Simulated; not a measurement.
# Pt(100) / 5.0 Å / 1 layer Ag(100) / 5.0 Å / Pt(100): current against voltage, part 2 of 2

Aim: the current through Pt(100) / 5.0 Å / 1 layer Ag(100) / 5.0 Å / Pt(100) against voltage, with the density solved under bias.

unnamed code; plane-wave DFT, PBE, PAW files; density and current solved under bias between two reservoirs (Landauer), atoms on ideal sites.

So far. Step 2 (With a voltage probe of 100 meV): The biased cycles converged, and the potential of a lead differs from one period to the next by at most 36 meV, within some hundredths of an eV as wanted.

### Step 3. Coherent transport alone

The probe is taken away, which leaves coherent transport: elastic scattering and the film's resonances stay, the loss of phase and energy in the film goes, and states bound in the film are filled by rule, by the side they lie on.

input.yaml

```yaml
crystal:
  lattice:
    - [2.7731313745, 0.0, 0.0]
    - [0.0, 2.7731313745, 0.0]
    - [0.0, 0.0, 71.0616]
  atoms:
    - { symbol: Pt, position: [0.0, 0.0, 0.0985060849] }
    - { symbol: Pt, position: [0.5, 0.5, 0.1261004537] }
    - { symbol: Pt, position: [0.0, 0.0, 0.1536948225] }
    - { symbol: Pt, position: [0.5, 0.5, 0.1812891913] }
    - { symbol: Pt, position: [0.0, 0.0, 0.2088835602] }
    - { symbol: Pt, position: [0.5, 0.5, 0.236477929] }
    - { symbol: Pt, position: [0.0, 0.0, 0.2640722978] }
    - { symbol: Pt, position: [0.5, 0.5, 0.2916666667] }
    - { symbol: Pt, position: [0.0, 0.0, 0.3192610355] }
    - { symbol: Pt, position: [0.5, 0.5, 0.3468554043] }
    - { symbol: Pt, position: [0.0, 0.0, 0.3744497732] }
    - { symbol: Pt, position: [0.5, 0.5, 0.402044142] }
    - { symbol: Pt, position: [0.0, 0.0, 0.4296385108] }
    - { symbol: Ag, position: [0.5, 0.5, 0.5] }
    - { symbol: Pt, position: [0.0, 0.0, 0.5703614892] }
    - { symbol: Pt, position: [0.5, 0.5, 0.597955858] }
    - { symbol: Pt, position: [0.0, 0.0, 0.6255502268] }
    - { symbol: Pt, position: [0.5, 0.5, 0.6531445957] }
    - { symbol: Pt, position: [0.0, 0.0, 0.6807389645] }
    - { symbol: Pt, position: [0.5, 0.5, 0.7083333333] }
    - { symbol: Pt, position: [0.0, 0.0, 0.7359277022] }
    - { symbol: Pt, position: [0.5, 0.5, 0.763522071] }
    - { symbol: Pt, position: [0.0, 0.0, 0.7911164398] }
    - { symbol: Pt, position: [0.5, 0.5, 0.8187108087] }
    - { symbol: Pt, position: [0.0, 0.0, 0.8463051775] }
    - { symbol: Pt, position: [0.5, 0.5, 0.8738995463] }
    - { symbol: Pt, position: [0.0, 0.0, 0.9014939151] }
kpoints:
  mp_grid: { grid: [7, 7, 1] }
hamiltonian:
  xc: pbe
scf:
  occupations: { method: fermi_dirac, width: 0.1 }
  max_iter: 80
output:
  current_voltage:
    leads: [[5, 7], [19, 21]]
    bias: [0.5]
    kmesh: [14, 14]
    de: 0.036
    electrode_ends: [12, 14]
  write_potential: true
  write_density: true
  volumetric_format: npy
```

Run with:

```console
$ dft run input.yaml --threads 4 --pin off --max-ram 15360MiB --backend cpu --events-out ev --progress --plain --runs-dir out
```

Numbers of over 12 decimals in the logs are rounded to 6 here.

The log of the run:

```text
[...]
Crystal: 27 atoms, lattice volume = 546.482 Å³
Basis set: ecut = 420 eV, 10889 PW (Γ)
Bands: 293, of which v1, the nominal top of the filled ones, is band 244 counted from 1 (243 counted from 0)
Symmetry: 16 space group operations
[...]
k-points: 10 of 49
[...]
SCF iter   1: F=—  HF=-333185.627417 eV  |F-HF|=—  |Δ(HF+E_count)|=         —  Δρ=2.13e-2  dr2=1.15e2  ethr=1.77e-3  ⟨swp⟩=6.9  Hψ=10999  notcnv=0  defer=128
[...]
SCF iter  12: F=-333185.076873 eV  HF=-333185.076873 eV  |F-HF|=2.92e-8  |Δ(HF+E_count)|=   1.46e-8  Δρ=1.24e-6  dr2=3.10e-8  ethr=2.05e-11  ⟨swp⟩=12.4  Hψ=11256  notcnv=0
SCF 1 converged in 12 iterations: F = -333185.076873 eV  dr2 = 3.10e-8
[...]
bias +0 V, iteration  1: dr2 2.41e-1 eV, mean Fermi level 15.9474 eV
bias +0 V, iteration  2: dr2 5.62e-3 eV, mean Fermi level 15.9461 eV
bias +0 V, iteration  3: dr2 4.14e-3 eV, mean Fermi level 15.9488 eV
bias +0 V, iteration  4: dr2 2.34e-4 eV, mean Fermi level 15.9481 eV
bias +0 V, iteration  5: dr2 5.87e-5 eV, mean Fermi level 15.9485 eV
bias +0 V, iteration  6: dr2 8.30e-6 eV, mean Fermi level 15.9483 eV
bias +0 V, iteration  7: dr2 2.06e-6 eV, mean Fermi level 15.9484 eV
bias +0 V, iteration  8: dr2 1.63e-7 eV, mean Fermi level 15.9483 eV
bias +0 V, iteration  9: dr2 2.59e-8 eV, mean Fermi level 15.9484 eV
bias +0.5 V, iteration  1: dr2 2.81e3 eV, mean Fermi level 15.9815 eV
bias +0.5 V, iteration  2: dr2 5.23e2 eV, mean Fermi level 15.9563 eV
bias +0.5 V, iteration  3: dr2 5.51e0 eV, mean Fermi level 15.9461 eV
bias +0.5 V, iteration  4: dr2 1.75e-1 eV, mean Fermi level 15.9483 eV
bias +0.5 V, iteration  5: dr2 3.43e-3 eV, mean Fermi level 15.9480 eV
bias +0.5 V, iteration  6: dr2 9.39e-4 eV, mean Fermi level 15.9481 eV
bias +0.5 V, iteration  7: dr2 1.33e-4 eV, mean Fermi level 15.9482 eV
bias +0.5 V, iteration  8: dr2 6.34e-5 eV, mean Fermi level 15.9481 eV
bias +0.5 V, iteration  9: dr2 9.40e-7 eV, mean Fermi level 15.9481 eV
bias +0.5 V, iteration 10: dr2 1.71e-7 eV, mean Fermi level 15.9481 eV
bias +0.5 V, iteration 11: dr2 5.34e-8 eV, mean Fermi level 15.9481 eV
transmission: 180 of 1800 steps passed
transmission: 364 of 1800 steps passed
[...]
transmission: 1800 of 1800 steps passed
[...]
SCF converged after 12 iterations
Free energy (F): -333185.076873 eV
[...]
Internal energy: -333183.593096 eV  (E = F + TS)
E sigma→0 (E₀):  -333184.334985 eV
Entropy (-TS):   -1.483776 eV (-54.955 meV/atom)
Fermi energy:    15.942103 eV
[...]
--- Band table (eV; the first three rows and the last of 10) ---
  k-point 0: bands = [... 240 lower, 15.4946, 15.4946, 15.5646, 15.5646, 15.5753, 15.6111, 15.7289, 15.7289, ... 45 higher]
  k-point 1: bands = [... 240 lower, 15.2291, 15.2481, 15.2485, 15.2485, 15.4860, 15.4860, 15.6135, 15.6135, ... 45 higher]
  k-point 2: bands = [... 240 lower, 15.4621, 15.4621, 15.5542, 15.5626, 15.6480, 15.6480, 15.7352, 15.7352, ... 45 higher]
  k-point 9: bands = [... 240 lower, 16.5579, 16.5752, 16.5752, 16.9001, 16.9001, 17.7580, 17.7581, 18.6472, ... 45 higher]
--- Current–voltage curve ---
[...]
electrodes : end at 30.53 and 40.53 Å
  density    : 299 bands, filled at a thermal energy of 1.000e-1 eV; current at 300 K
[...]
At 0 V the conductance is 5.7771e-7 S, 7.5122e12 S/m².
```

Run time: 10 min. Hardware: 4 threads of Arm Neoverse V2, shared host; peak memory 4.6 GiB.

Numbers from this step:

```
conductance at 0 V                        : 7.51e12 S/m²
conductance at 0 V per cell               : 0.007456 G₀
current at 0.5 V                          : 2.23e-7 A
I/V at the lowest positive bias, per cell : 0.005749 G₀
```

Cell area 7.690 Å². Current through one cell, I against bias:

| bias (V) | current through one cell, I (nA) |
| --- | --- |
| 0.000 | 0 |
| 0.500 | 223 |

Curves for up to five of the biases; the window between the two Fermi levels is ±V/2. Transmission per spin, zone mean against energy, zero at the mean Fermi level; read off at these points:

```csv
energy (eV),0 V,0.5 V
-0.540,-,0.00599
-0.504,-,0.00525
-0.432,-,0.00337
-0.396,-,0.00300
-0.324,-,0.00232
-0.288,0.0393,0.0344
-0.216,0.0108,0.00232
-0.180,0.00665,0.00380
-0.144,0.00503,0.00300
-0.072,0.00437,0.00576
-0.036,0.0208,0.0222
0.000,0.00560,0.00715
0.036,0.00305,0.00372
0.072,0.00260,0.00275
0.144,0.00226,0.00247
0.180,0.00261,0.00288
0.216,0.00364,0.00431
0.252,0.0180,0.0190
0.288,0.00898,0.0121
0.324,-,0.00432
0.396,-,0.00307
0.432,-,0.00386
0.504,-,0.00994
0.540,-,0.00411
```

Open channels of the leads at 0 V, zone mean against energy, zero at the Fermi level:

| energy (eV) | channels left | channels right |
| --- | --- | --- |
| -0.288 | 2.39 | 2.39 |
| -0.252 | 2.53 | 2.53 |
| -0.216 | 2.45 | 2.45 |
| -0.180 | 2.51 | 2.51 |
| -0.144 | 2.51 | 2.51 |
| -0.108 | 2.27 | 2.27 |
| -0.072 | 2.12 | 2.12 |
| -0.036 | 1.95 | 1.95 |
| 0.000 | 1.99 | 1.99 |
| 0.036 | 1.80 | 1.80 |
| 0.072 | 1.54 | 1.54 |
| 0.108 | 1.31 | 1.31 |
| 0.144 | 1.33 | 1.33 |
| 0.180 | 1.23 | 1.23 |
| 0.216 | 1.23 | 1.23 |
| 0.252 | 1.15 | 1.15 |
| 0.288 | 1.17 | 1.17 |

The Hartree potential energy less that at 0 V, planar mean, 0.5 V by z:

```
z (Å)  Hartree potential energy less that at 0 V, planar mean, 0.5 V (eV)
    0                                                             0.00105
    2                                                              0.0916
    4                                                               0.182
    6                                                               0.249
    8                                                               0.249
   10                                                               0.250
   12                                                               0.250
   14                                                               0.249
   16                                                               0.249
   18                                                               0.249
   20                                                               0.249
   22                                                               0.249
   24                                                               0.249
   26                                                               0.249
   28                                                               0.249
   30                                                               0.248
   32                                                               0.228
   34                                                              0.0379
   36                                                             0.00322
   38                                                              -0.132
   40                                                              -0.251
   42                                                              -0.249
   44                                                              -0.250
   46                                                              -0.250
   48                                                              -0.250
   50                                                              -0.250
   52                                                              -0.250
   54                                                              -0.250
   56                                                              -0.250
   58                                                              -0.250
   60                                                              -0.250
   62                                                              -0.250
   64                                                              -0.250
   66                                                              -0.225
   68                                                              -0.138
   70                                                             -0.0470
```

The conductance at 0 V is 7.5e12 S/m², 13 % over the 6.6e12 S/m² of the last finished run.

### Step 4. Summary of results

```
conductance at 0 V, with the probe       : 6.6e12 S/m²
current density at 0.5 V, with the probe : 3.66e12 A/m²
voltage drop at 0.5 V, with the probe    : 0.499 V
```

With the voltage probe the junction passes 3.7e12 A/m² at 0.5 V and has a conductance of 6.6e12 S/m² at 0 V. With 0.0066 G0 per surface cell the junction is in the tunnelling regime. 99.7 % of the bias falls between the cuts in the two leads at 0.5 V, the rest at the reservoirs. On every other k-point the current with the probe differs by up to 21 % (at 0.5 V), so the mesh isn't converged. On every other k-point the current without the probe differs by up to 59 % (at 0.5 V), so these currents give the order of magnitude alone. With the voltage probe the current at 0.5 V is 1.27 times that of coherent transport alone, a difference no larger than the currents' own change on the half mesh. Spin-orbit coupling is left out, which matters for Pt. Ag(100) is compressed by 4.0 % in plane to fit Pt(100).

[Logs are printed without paths, hosts, clocks, repeated set-up lines and the standing remarks that a program may print on its own settings, such as how far it seeks lower states.]

[Hosts, paths, dates, database ids (printed as entryN), source tags and the programs' standing remarks are cut or masked in the printed files.]
